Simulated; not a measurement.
**Screened interactions in RbVF3 (cubic perovskite) (Pm-3m)**

How strongly is the local Coulomb interaction screened in RbVF3 (cubic perovskite) (Pm-3m)?

Calculated with an electronic-structure code; non-magnetic LDA, then constrained RPA, plane waves, PAW.

The structure was built from a prototype and need not be the compound's stable phase.

### Step 1. The starting structure

Symmetry: Pm-3m, No. 221, cubic system. Conventional cell: a = 4.006 Å, b = 4.006 Å, c = 4.006 Å, α = 90.00°, β = 90.00°, γ = 90.00°. Rb has 12 F at 2.83 Å nearest. Nearest to V lie 6 F at 2.00 Å. F has 2 V at 2.00 Å and 4 Rb at 2.83 Å nearest. Farther neighbours and most contacts between anions are not listed.

The structure was relaxed with LDA. The structure type comes from a generator and need not be one that this composition takes. The structure was generated from a model, not taken from a measurement. The runs that relaxed it are not among those shown. The program's search for lower electronic states was switched off, so nothing shows that the state found is the lowest. The default PAW set here is soft_2. Its files were made with PBE.

### Step 2. LDA bands and orbital weights

This step: DFT, LDA, plane waves, PAW.

The input, input.yaml:

```yaml
crystal:
  lattice:
    - [0.0, -4.00629845, 0.0]
    - [0.0, 0.0, 4.00629845]
    - [-4.00629845, 0.0, 0.0]
  atoms:
    - { symbol: Rb, position: [0.0, 0.0, 0.0] }
    - { symbol: V, position: [0.5, 0.5, 0.5] }
    - { symbol: F, position: [0.5, 0.5, 0.0] }
    - { symbol: F, position: [0.5, 0.0, 0.5] }
    - { symbol: F, position: [0.0, 0.5, 0.5] }
kpoints:
  mp_grid: { grid: [6, 6, 6] }
  band_path:
    path:
      - [[0.0, 0.0, 0.0], [0.0, 0.5, 0.0], [0.5, 0.5, 0.0], [0.0, 0.0, 0.0], [0.5, 0.5, 0.5], [0.0, 0.5, 0.0]]
      - [[0.5, 0.5, 0.5], [0.5, 0.5, 0.0]]
    npoints: 10
hamiltonian:
  xc: lda
scf:
  occupations: { method: gaussian, width: 0.08 }
  n_extra_bands: 19
  max_iter: 150
  lower_state_search: "off"
output:
  eigenvalues: true
  forces: true
  stress: true
  fatbands: true
  write_density: true
  write_potential: true
  elf: true
  volumetric_format: npy
```

Command:

```console
$ dft run input.yaml --threads 4 --pin off --max-ram 9216MiB --backend cpu --events-out ev --progress --plain --runs-dir out
```

Numbers of over 12 decimals in the logs are rounded to 6 here.

The program printed:

```text
scf.n_extra_bands = 19 over 22 filled bands (N_el = 43.0): the run solves 41 bands
Engine: dft, aarch64-unknown-linux-gnu
Pseudopotentials: kind: paw
Pseudopotential: Rb, paw, valence charge 9, recommended cutoff 420 eV (normal), Rb.paw
Pseudopotential: V, paw, valence charge 13, recommended cutoff 420 eV (normal), V.paw
Pseudopotential: F, paw, valence charge 7, recommended cutoff 420 eV (normal), F.paw
Functional definition: SPW92
  exchange = slater_x
  correlation = pw_c
Crystal: 5 atoms, lattice volume = 64.303 Å³
Basis set: ecut = 420 eV, 1237 PW (Γ)
Bands: 41, of which v1, the nominal top of the filled ones, is band 22 counted from 1 (21 counted from 0)
Symmetry: 48 space group operations
Space group: Pm-3m (ITA 221), of the structure as read, at distance tolerance 4.0e-5 Å
k-points: 20 of 216
Non-local potential: Rb, projectors of the file, l = 0: 3, l = 1: 2, l = 2: 2
Non-local potential: V, projectors of the file, l = 0: 3, l = 1: 2, l = 2: 3, l = 3: 1
Non-local potential: F, projectors of the file, l = 0: 2, l = 1: 2, l = 2: 1
PAW form: soft (Blöchl's): semilocal exchange-correlation on the pseudo side does not see the compensation charge
PAW frozen core: Rb, regenerated for the run's functional, and the local potential with it (the file was generated under x = pbe(κ = 0.804, μ = 0.219515), c = pbe(β = 0.066725))
PAW frozen core: V, regenerated for the run's functional, and the local potential with it (the file was generated under x = pbe(κ = 0.804, μ = 0.219515), c = pbe(β = 0.066725))
PAW frozen core: F, regenerated for the run's functional, and the local potential with it (the file was generated under x = pbe(κ = 0.804, μ = 0.219515), c = pbe(β = 0.066725))
PAW one-centre angular grid: Rb, 110 points (default); XC on 64 Gauss nodes
PAW one-centre angular grid: V, 590 points (default); XC on 64 Gauss nodes
PAW one-centre angular grid: F, 110 points (default); XC on 64 Gauss nodes
Initial density: superposition of atomic densities (neutral atoms: chi_scale 0, normalization atom), corrected by the library's trained network
Initial wavefunctions: pseudopotential atomic-orbital guess
Functional: x = slater, c = lda
SCF iter   1: F=—  HF=-8416.164409 eV  |F-HF|=—  |Δ(HF+E_count)|=         —  Δρ=2.07e-2  dr2=1.85e-1  ethr=1.77e-3  ⟨swp⟩=6.0  Hψ=3802  notcnv=0  defer=127
preconditioner: auto → LDOS  [metal: Δε(μ)=0.054 eV  Ē_g=20.200 eV  σ=0.080 eV  W_gap=0.34  n_scr=18 (ndim 8)  ℏωp=26.6 eV  f_vac=0.027  D(μ)=10.46/eV (n_scr^D=170)  β→1.0]
SCF iter   2: F=—  HF=-8416.114220 eV  |F-HF|=—  |Δ(HF+E_count)|=   5.02e-2  Δρ=1.00e-2  dr2=2.35e-2  ethr=4.29e-4  ⟨swp⟩=2.0  Hψ=1465  notcnv=0  defer=221
SCF iter   3: F=—  HF=-8416.107820 eV  |F-HF|=—  |Δ(HF+E_count)|=   6.40e-3  Δρ=2.28e-3  dr2=2.46e-3  ethr=5.46e-5  ⟨swp⟩=2.0  Hψ=1187  notcnv=0  defer=221
SCF iter   4: F=—  HF=-8416.107201 eV  |F-HF|=—  |Δ(HF+E_count)|=   6.20e-4  Δρ=3.93e-4  dr2=7.78e-5  ethr=5.72e-6  ⟨swp⟩=2.3  Hψ=957  notcnv=0  defer=221
SCF iter   5: F=—  HF=-8416.107191 eV  |F-HF|=—  |Δ(HF+E_count)|=   9.17e-6  Δρ=5.87e-5  dr2=9.65e-7  ethr=1.81e-7  ⟨swp⟩=2.5  Hψ=1034  notcnv=0  defer=221
SCF iter   6: F=-8416.107192 eV  HF=-8416.107192 eV  |F-HF|=4.59e-9  |Δ(HF+E_count)|=   4.98e-7  Δρ=9.39e-6  dr2=4.65e-8  ethr=2.33e-10  ⟨swp⟩=15.7  Hψ=6233  notcnv=0
SCF 1 converged in 6 iterations: F = -8416.107192 eV  dr2 = 4.65e-8
  greatest PAW one-centre occupation: 0.999 electrons in one spin orbital (limit 2), on the V atom at site 1 (counted from 0), in its partial waves of l = 0
NSCF: frozen V_eff on 62 k-points
SCF converged after 6 iterations
Free energy (F): -8416.107192 eV
Harris-Foulkes:  -8416.107192 eV  (|F-HF|=4.59e-9)
Internal energy: -8416.073047 eV  (E = F + TS)
E sigma→0 (E₀):  -8416.090119 eV
Entropy (-TS):   -0.034145 eV (-6.829 meV/atom)
Fermi energy:    11.433786 eV
--- Per-component energies (eV) ---
  E_band       = -314.947174
  E_kinetic    = 1148.964518
  E_local      = -3480.777229  (includes V_loc(G=0)·N_el)
  E_nonlocal   = 369.575330
  E_hartree    = 1347.628849
  E_xc         = -492.574546
  E_vxc        = -604.434752  (∫ρ·V_xc dr)
  E_paw        = -4150.697212  (= ΣΔE_a)
  E_vpaw       = -443.547171  (= ΣTr[D̂ρ^β])
  E_aug_tail   = 0.006254  (compensation charges beyond the density's cutoff)
  E_ewald      = -3159.156175
  E_core_change = 0.957164  (= ΣΔE_core)
  E_smearing   = -0.034145  (= −TS)
  E_closure    = 0.000000  (closes the sum)
  Σ components = -8416.107192   (vs F -8416.107192, Δ=0.00e0)
--- Forces (eV/Å), atoms counted from 1 ---
  atom   1  Rb    -0.00000000     0.00000000     0.00000000
  atom   2  V     -0.00000000    -0.00000000     0.00000000
  atom   3  F     -0.00000000    -0.00000000    -0.00000000
  atom   4  F     -0.00000000     0.00000000    -0.00000000
  atom   5  F     -0.00000000     0.00000000     0.00000000
  max |Σ_I F_I| component: 1.22e-28 eV/Å
--- Stress (GPa, compression-positive) ---
        0.007501       0.000000       0.000000
        0.000000       0.007501       0.000000
        0.000000       0.000000       0.007501
  P = ⅓ Tr σ = 0.0075 GPa (0.075 kbar)
--- Band table (eV; the first three rows and the last of 20) ---
  k-point 0: bands = [... 18 lower, 4.0881, 4.0881, 10.5848, 10.5848, 10.5848, 12.0384, 12.0384, 12.3971, ... 15 higher]
  k-point 1: bands = [... 18 lower, 4.0052, 4.0052, 10.6146, 10.8134, 10.8134, 12.0572, 12.3682, 12.9429, ... 15 higher]
  k-point 2: bands = [... 18 lower, 3.8250, 3.8250, 10.6757, 11.2742, 11.2742, 12.0868, 12.9003, 14.0997, ... 15 higher]
  k-point 19: bands = [... 18 lower, 4.2536, 4.2536, 12.0948, 12.0948, 12.0948, 14.4215, 14.4215, 15.0061, ... 15 higher]
```

It took 2.7 s on 4 threads of Arm Neoverse V2, shared host; peak memory 0.38 GiB.

The column dr2 measures how far the density is from self-consistency, as an energy; F and HF (Harris–Foulkes) agree once it is small.

This step gave:

- pressure: 0.007501 GPa

Electronic bands along the path, in eV, zero at the Fermi level:

| point | band 18 | band 19 | band 20 | band 21 | band 22 | band 23 | band 24 | band 25 |
| --- | --- | --- | --- | --- | --- | --- | --- | --- |
| Γ | -7.35 | -7.35 | -7.35 | -0.85 | -0.85 | -0.85 | 0.60 | 0.60 |
| halfway | -7.96 | -7.51 | -7.51 | -0.79 | -0.39 | -0.39 | 0.64 | 1.21 |
| X | -8.02 | -7.72 | -7.72 | -0.73 | 0.07 | 0.07 | 0.66 | 1.71 |
| halfway | -7.91 | -7.79 | -7.42 | -0.34 | 0.06 | 0.34 | 0.98 | 2.28 |
| M | -7.66 | -7.66 | -7.20 | 0.04 | 0.04 | 0.63 | 1.05 | 2.98 |
| halfway | -7.73 | -7.73 | -7.43 | -0.38 | -0.35 | -0.05 | 0.92 | 1.76 |
| Γ | -7.35 | -7.35 | -7.35 | -0.85 | -0.85 | -0.85 | 0.60 | 0.60 |
| halfway | -7.53 | -7.53 | -7.51 | -0.04 | -0.04 | -0.03 | 1.76 | 1.76 |
| R | -7.18 | -7.18 | -7.18 | 0.66 | 0.66 | 0.66 | 2.99 | 2.99 |
| halfway | -7.64 | -7.48 | -7.41 | -0.03 | 0.30 | 0.36 | 1.75 | 2.41 |
| X | -8.02 | -7.72 | -7.72 | -0.73 | 0.07 | 0.07 | 0.66 | 1.71 |
| jump to R | -7.18 | -7.18 | -7.18 | 0.66 | 0.66 | 0.66 | 2.99 | 2.99 |
| halfway | -7.45 | -7.45 | -7.19 | 0.32 | 0.32 | 0.65 | 1.98 | 2.99 |
| M | -7.66 | -7.66 | -7.20 | 0.04 | 0.04 | 0.63 | 1.05 | 2.98 |

Of the projections kept (V 3d, F 2p), the largest for each band there; the rest of the weight can lie on other orbitals:

| point | band 18 | band 19 | band 20 | band 21 | band 22 | band 23 | band 24 | band 25 |
| --- | --- | --- | --- | --- | --- | --- | --- | --- |
| Γ | F 2p 0.95 | F 2p 0.95 | F 2p 0.95 | V 3d 0.97 | V 3d 0.97 | V 3d 0.97 | V 3d 0.93 | V 3d 0.93 |
| X | F 2p 0.88 | F 2p 0.99 | F 2p 0.99 | V 3d 0.99 | V 3d 0.92 | V 3d 0.92 | V 3d 0.93 | V 3d 0.78 |
| M | F 2p 0.92 | F 2p 0.92 | F 2p 1.00 | V 3d 0.91 | V 3d 0.91 | V 3d 0.88 | V 3d 0.85 | V 3d 0.79 |
| Γ | F 2p 0.95 | F 2p 0.95 | F 2p 0.95 | V 3d 0.97 | V 3d 0.97 | V 3d 0.97 | V 3d 0.93 | V 3d 0.93 |
| R | F 2p 1.00 | F 2p 1.00 | F 2p 1.00 | V 3d 0.89 | V 3d 0.89 | V 3d 0.89 | V 3d 0.79 | V 3d 0.79 |
| X | F 2p 0.88 | F 2p 0.99 | F 2p 0.99 | V 3d 0.99 | V 3d 0.92 | V 3d 0.92 | V 3d 0.93 | V 3d 0.78 |

Valence density in the ac plane at fractional y = 0.500, with atoms of V and F within 0.2 Å of it. It is the smooth field of the valence electrons, not physical close to the nuclei.

Ten even steps from '0' (0 e/Å³) to '9' (15 e/Å³), each cell a mean:
```
00000145310000
00000012100000
00000000000000
00000000000000
10000012100001
42000156310013
74100289620025
63000268510014
11000022100001
00000000000000
00000000000000
00000001000000
00000134200000
00000167410000
```
Columns run along a (4.0 Å), rows up along c (4.0 Å). Atoms in or near the plane, at fractional coordinates: V at (0.50, 0.50), F at (0.50, 0.00), F at (0.00, 0.50).

ELF in the ac plane at fractional y = 0.500, with atoms of V and F within 0.2 Å of it. It is the smooth field of the valence electrons, not physical close to the nuclei.

Values, 14 rows by 14 columns, each cell a mean:
```
0.01 0.01 0.05 0.24 0.66 0.80 0.72 0.65 0.77 0.78 0.51 0.16 0.02 0.01
0.02 0.02 0.03 0.12 0.47 0.71 0.80 0.79 0.78 0.67 0.31 0.08 0.02 0.02
0.20 0.14 0.06 0.05 0.14 0.27 0.41 0.44 0.36 0.24 0.10 0.05 0.08 0.16
0.57 0.47 0.20 0.08 0.08 0.10 0.10 0.09 0.10 0.10 0.07 0.10 0.31 0.51
0.80 0.77 0.52 0.17 0.15 0.37 0.49 0.48 0.48 0.31 0.10 0.24 0.67 0.78
0.73 0.78 0.68 0.24 0.19 0.57 0.74 0.72 0.72 0.48 0.10 0.36 0.78 0.77
0.51 0.70 0.74 0.28 0.17 0.58 0.73 0.71 0.72 0.48 0.09 0.44 0.79 0.65
0.63 0.75 0.72 0.26 0.18 0.59 0.75 0.73 0.74 0.49 0.10 0.41 0.80 0.72
0.80 0.79 0.57 0.19 0.16 0.45 0.59 0.58 0.57 0.37 0.10 0.27 0.71 0.80
0.71 0.63 0.33 0.11 0.10 0.16 0.18 0.17 0.19 0.15 0.08 0.14 0.47 0.66
0.29 0.21 0.08 0.05 0.11 0.19 0.26 0.28 0.24 0.17 0.08 0.05 0.12 0.24
0.06 0.04 0.03 0.08 0.33 0.57 0.72 0.74 0.68 0.52 0.20 0.06 0.03 0.05
0.01 0.01 0.04 0.21 0.63 0.79 0.75 0.70 0.78 0.77 0.47 0.14 0.02 0.01
0.01 0.01 0.06 0.29 0.71 0.80 0.63 0.51 0.73 0.80 0.57 0.20 0.02 0.01
```
Columns run along a (4.0 Å), rows up along c (4.0 Å). Atoms in or near the plane, at fractional coordinates: V at (0.50, 0.50), F at (0.50, 0.00), F at (0.00, 0.50).

### Step 3. Constrained RPA: V d, bands v2 to c3, 4×4×4 mesh, medium accuracy

Constrained RPA screens the interaction with every transition except those inside the target bands, which a later many-body model would treat itself.

This step: constrained RPA on LDA, plane waves, PAW.

input.yaml, the sections that differ from step 2:

```yaml
kpoints:
  mp_grid: { grid: [6, 6, 6] }
output:
  crpa:
    kmesh: [4, 4, 4]
    target_bands: [v2, c3]
    projections: [{ species: V, l: d, shell: 3 }]
  local_orbitals:
    kmesh: [8, 8, 8]
    orbitals: [{ species: V, l: d, shell: 3 }]
    window: { bands: [v2, c3] }
    seedname: lo
# crystal, hamiltonian, scf: as in step 2
```

The program printed:

```text
[...]
Crystal: 5 atoms, lattice volume = 64.303 Å³
Basis set: ecut = 420 eV, 1237 PW (Γ)
Bands: 41, of which v1, the nominal top of the filled ones, is band 22 counted from 1 (21 counted from 0)
Symmetry: 48 space group operations
[...]
k-points: 20 of 216
[...]
SCF iter   1: F=—  HF=-8416.164412 eV  |F-HF|=—  |Δ(HF+E_count)|=         —  Δρ=2.07e-2  dr2=1.85e-1  ethr=1.77e-3  ⟨swp⟩=6.0  Hψ=3802  notcnv=0  defer=127
[...]
SCF iter   6: F=-8416.107192 eV  HF=-8416.107192 eV  |F-HF|=4.67e-9  |Δ(HF+E_count)|=   4.98e-7  Δρ=9.41e-6  dr2=4.68e-8  ethr=2.33e-10  ⟨swp⟩=10.1  Hψ=4006  notcnv=0
SCF 1 converged in 6 iterations: F = -8416.107192 eV  dr2 = 4.68e-8
[...]
NSCF: frozen V_eff on 38 k-points
[...]
cRPA screening: q 1/64
cRPA screening: q 2/64
cRPA screening: q 8/64 (q-point 3)
cRPA screening: q 11/64 (q-point 6)
cRPA screening: q 23/64 (q-point 7)
cRPA screening: q 35/64 (q-point 11)
cRPA screening: q 38/64 (q-point 22)
cRPA screening: q 46/64 (q-point 23)
cRPA screening: q 58/64 (q-point 27)
cRPA screening: q 64/64 (q-point 43)
SCF converged after 6 iterations
Free energy (F): -8416.107192 eV
[...]
Internal energy: -8416.073047 eV  (E = F + TS)
E sigma→0 (E₀):  -8416.090119 eV
Entropy (-TS):   -0.034145 eV (-6.829 meV/atom)
Fermi energy:    11.433786 eV
[...]
--- Band table (eV; the first three rows and the last of 20) ---
  k-point 0: bands = [... 18 lower, 4.0881, 4.0881, 10.5848, 10.5848, 10.5848, 12.0384, 12.0384, 12.3971, ... 15 higher]
  k-point 1: bands = [... 18 lower, 4.0052, 4.0052, 10.6146, 10.8134, 10.8134, 12.0572, 12.3682, 12.9429, ... 15 higher]
  k-point 2: bands = [... 18 lower, 3.8250, 3.8250, 10.6757, 11.2742, 11.2742, 12.0868, 12.9003, 14.0997, ... 15 higher]
  k-point 19: bands = [... 18 lower, 4.2536, 4.2536, 12.0948, 12.0948, 12.0948, 14.4215, 14.4215, 15.0061, ... 15 higher]
--- cRPA (band scheme, projected local orbitals): target bands 21..25 (1-based), 5 Wannier function(s), 4×4×4 mesh, 50 bands' worth read of 55 solved, ecut_chi 136.0 eV, v(q+G=0) probe_charge, pair densities all_electron ---
  bands read: the sum over 50 bands ends inside a degenerate multiplet in 7 slots, whose members it reads at an even weight; the widest, k=42: bands 49 to 51 (counted from 1) at 2/3 each
  χ-basis size per q: N_G = 208..251
  window electrons = 3.0000, filled by tetrahedron_uncorrected; constrained ε̄⁻¹(q = 0, 0) head = 0.377820; min gauge Gram eig = 0.7745
  Kanamori averages over each shell's own Wannier functions (sites counted from 0, functions from 1):
    Site 1, 3D, 5 of 5 d orbitals (Wannier functions 1, 2, 3, 4, 5; wannier90's mr 1, 2, 3, 4, 5):
      screened: U = 6.6089 eV, U' = 5.6428 eV, J = 0.4814 eV
      screened d-shell averages: U_bar = F0 = 5.8360 eV, J_bar = 0.6746 eV
      screened, to within: U = 9.9e-3 eV, U' = 9.9e-3 eV, J = 6.9e-4 eV
      screened d-shell averages, to within: U_bar = 8.8e-3 eV, J_bar = 9.8e-4 eV
      bare: V = 17.6990 eV, V' = 16.4726 eV, J = 0.5959 eV
      bare d-shell averages: V_bar = F0 = 16.7179 eV, J_bar = 0.8412 eV
  Hermiticity witness max|P − P†| over intra, direct and exchange elements: 8.88e-15 eV (screened), 1.68e-19 eV (bare)
  Reality witness max|Im| over intra, direct and exchange elements: 8.90e-19 eV (screened), 3.38e-18 eV (bare)
```

Wall time 52 s (4 threads); peak memory 0.57 GiB.

This step gave:

| Property | Result |
| --- | --- |
| U | 6.609 eV |
| U prime (inter-orbital) | 5.643 eV |
| J | 0.4814 eV |
| bare V | 17.70 eV |
| bare J | 0.5959 eV |
| stated bound on U | 0.009848 eV |
| U over bare V | 0.3734 |
| electrons in the window | 3.000 |
| head of the constrained inverse dielectric matrix | 0.3778 |
| least eigenvalue of the projection's overlap | 0.7745 |
| target functions | 5 |
| bands in the sums | 50 |
| r.m.s. miss of the model bands | 5.62e-4 eV |
| width of the target bands | 3.837 eV |
| weight of the projected orbitals in the window | 0.8904 |

On the V d shell, screening brings the on-site interaction from 17.7 eV down to U = 6.61 eV.

Kanamori averages over each shell's functions. Crpa shells, by row:

| site | element | shell | orbitals | U (eV) | U' (eV) | J (eV) | bare V (eV) | bare V' (eV) | bare J (eV) | bound on U (eV) |
| --- | --- | --- | --- | --- | --- | --- | --- | --- | --- | --- |
| 2 | V | 3D | 5 | 6.609 | 5.643 | 0.4814 | 17.7 | 16.47 | 0.5959 | 0.009848 |

Density-density elements U_iijj, eV. U matrix, by row:

| orbital | V2 dz2 | V2 dxz | V2 dyz | V2 dx2-y2 | V2 dxy |
| --- | --- | --- | --- | --- | --- |
| V2 dz2 | 6.696 | 5.828 | 5.828 | 5.515 | 5.463 |
| V2 dxz | 5.828 | 6.551 | 5.558 | 5.585 | 5.558 |
| V2 dyz | 5.828 | 5.558 | 6.551 | 5.585 | 5.558 |
| V2 dx2-y2 | 5.515 | 5.585 | 5.585 | 6.696 | 5.95 |
| V2 dxy | 5.463 | 5.558 | 5.558 | 5.95 | 6.551 |

Exchange elements U_ijji, eV. J matrix, by row:

| orbital | V2 dz2 | V2 dxz | V2 dyz | V2 dx2-y2 | V2 dxy |
| --- | --- | --- | --- | --- | --- |
| V2 dz2 | - | 0.386 | 0.386 | 0.591 | 0.579 |
| V2 dxz | 0.386 | - | 0.507 | 0.515 | 0.507 |
| V2 dyz | 0.386 | 0.507 | - | 0.515 | 0.507 |
| V2 dx2-y2 | 0.591 | 0.515 | 0.515 | - | 0.322 |
| V2 dxy | 0.579 | 0.507 | 0.507 | 0.322 | - |

Projected local orbitals of the target window. The electronic bands at the labelled points (eV, zero at the Fermi level; # counts the bands kept):

| point | #1 | #2 | #3 | #4 | #5 |
| --- | --- | --- | --- | --- | --- |
| Γ | -0.85 | -0.85 | -0.85 | 0.60 | 0.60 |
| halfway | -0.79 | -0.39 | -0.39 | 0.64 | 1.21 |
| X | -0.73 | 0.07 | 0.07 | 0.66 | 1.71 |
| halfway | -0.34 | 0.06 | 0.34 | 0.98 | 2.28 |
| M | 0.04 | 0.04 | 0.63 | 1.05 | 2.98 |
| halfway | -0.38 | -0.35 | -0.05 | 0.92 | 1.76 |
| Γ | -0.85 | -0.85 | -0.85 | 0.60 | 0.60 |
| halfway | -0.04 | -0.04 | -0.03 | 1.76 | 1.76 |
| R | 0.66 | 0.66 | 0.66 | 2.99 | 2.99 |
| halfway | -0.03 | 0.30 | 0.36 | 1.75 | 2.41 |
| X | -0.73 | 0.07 | 0.07 | 0.66 | 1.71 |
| jump to R | 0.66 | 0.66 | 0.66 | 2.99 | 2.99 |
| halfway | 0.32 | 0.32 | 0.65 | 1.98 | 2.99 |
| M | 0.04 | 0.04 | 0.63 | 1.05 | 2.98 |

The same for Kohn-Sham, solved directly:

| point | #1 | #2 | #3 | #4 | #5 |
| --- | --- | --- | --- | --- | --- |
| Γ | -0.85 | -0.85 | -0.85 | 0.60 | 0.60 |
| X | -0.73 | 0.07 | 0.07 | 0.66 | 1.71 |
| M | 0.04 | 0.04 | 0.63 | 1.05 | 2.98 |
| Γ | -0.85 | -0.85 | -0.85 | 0.60 | 0.60 |
| R | 0.66 | 0.66 | 0.66 | 2.99 | 2.99 |
| X | -0.73 | 0.07 | 0.07 | 0.66 | 1.71 |
| R | 0.66 | 0.66 | 0.66 | 2.99 | 2.99 |
| M | 0.04 | 0.04 | 0.63 | 1.05 | 2.98 |

The first set of electronic bands as a text plot (rows in eV):

```
    2.9 |             ***                    *****        *******
    2.7 |            *   *                  *    **
    2.6 |                                          *       *
    2.4 |           *     *                *      * *
    2.3 |                                            *      *
    2.1 |          *       **            **        *
    1.9 |         *                                   *      *
    1.8 |        *           *          *           *  **
    1.6 |      **                                        *
    1.5 |     *               *        *             *        *
    1.3 |    *                                                 *
    1.1 |   *                  *     **               *         *
    1.0 |          ***********
    0.8 |  *      *           ***   *                  *
    0.7 |*********     **       ****         *****      *********
    0.5 |            **  *                  *    ***       *
    0.4 |           *     *                *      ****      **
    0.2 |         **       **            **        * ***      *
    0.0 |      ***********   *          *           *   **     **
   -0.1 |     *      *    *
   -0.3 |    *      *      ****        *             *
   -0.4 |   *      *         ***     **               *
   -0.6 |  *      *            **   *                  **
   -0.8 |*********              ****                     *
         Γ      X      M          Γ            R        X|R     M
```

Onsite levels, by row:

| orbital | level less Fermi level (eV) |
| --- | --- |
| V2 dz2 | 1.691 |
| V2 dxz | -0.0196 |
| V2 dyz | -0.0196 |
| V2 dx2-y2 | 1.691 |
| V2 dxy | -0.0196 |

Largest distinct elements between sites. Hoppings, by row:

| from | to | cell | distance (Å) | t (eV) |
| --- | --- | --- | --- | --- |
| V2 dz2 | V2 dz2 | 0 1 0 | 4.006 | -0.3801 |
| V2 dx2-y2 | V2 dx2-y2 | 0 0 1 | 4.006 | -0.2867 |
| V2 dxy | V2 dxy | 0 0 1 | 4.006 | -0.1763 |
| V2 dz2 | V2 dx2-y2 | 0 0 -1 | 4.006 | 0.1617 |
| V2 dz2 | V2 dz2 | 1 0 0 | 4.006 | -0.0999 |
| V2 dx2-y2 | V2 dx2-y2 | -1 0 1 | 5.666 | 0.0409 |
| V2 dx2-y2 | V2 dz2 | 0 1 -1 | 5.666 | -0.0262 |
| V2 dz2 | V2 dxy | -1 0 -1 | 5.666 | -0.0206 |
| V2 dz2 | V2 dz2 | 1 0 -1 | 5.666 | -0.0195 |
| V2 dyz | V2 dx2-y2 | 1 1 0 | 5.666 | 0.0178 |
| V2 dz2 | V2 dz2 | 0 -2 0 | 8.013 | -0.0176 |
| V2 dyz | V2 dyz | -1 1 0 | 5.666 | -0.0163 |

[end of part 1 of 2]

[Paths, hosts, dates, memory and timing lines, banners, echoed tables and standing remarks are left out of the program output.]

[Logs are printed without paths, hosts, clocks, repeated set-up lines and the standing remarks that a program may print on its own settings, such as how far it seeks lower states.]

[Runs of the session that timed out or met a known fault of the program may be left out.]

[Hosts, paths, dates, database ids (printed as entryN), source tags and the programs' standing remarks are cut or masked in the printed files.]
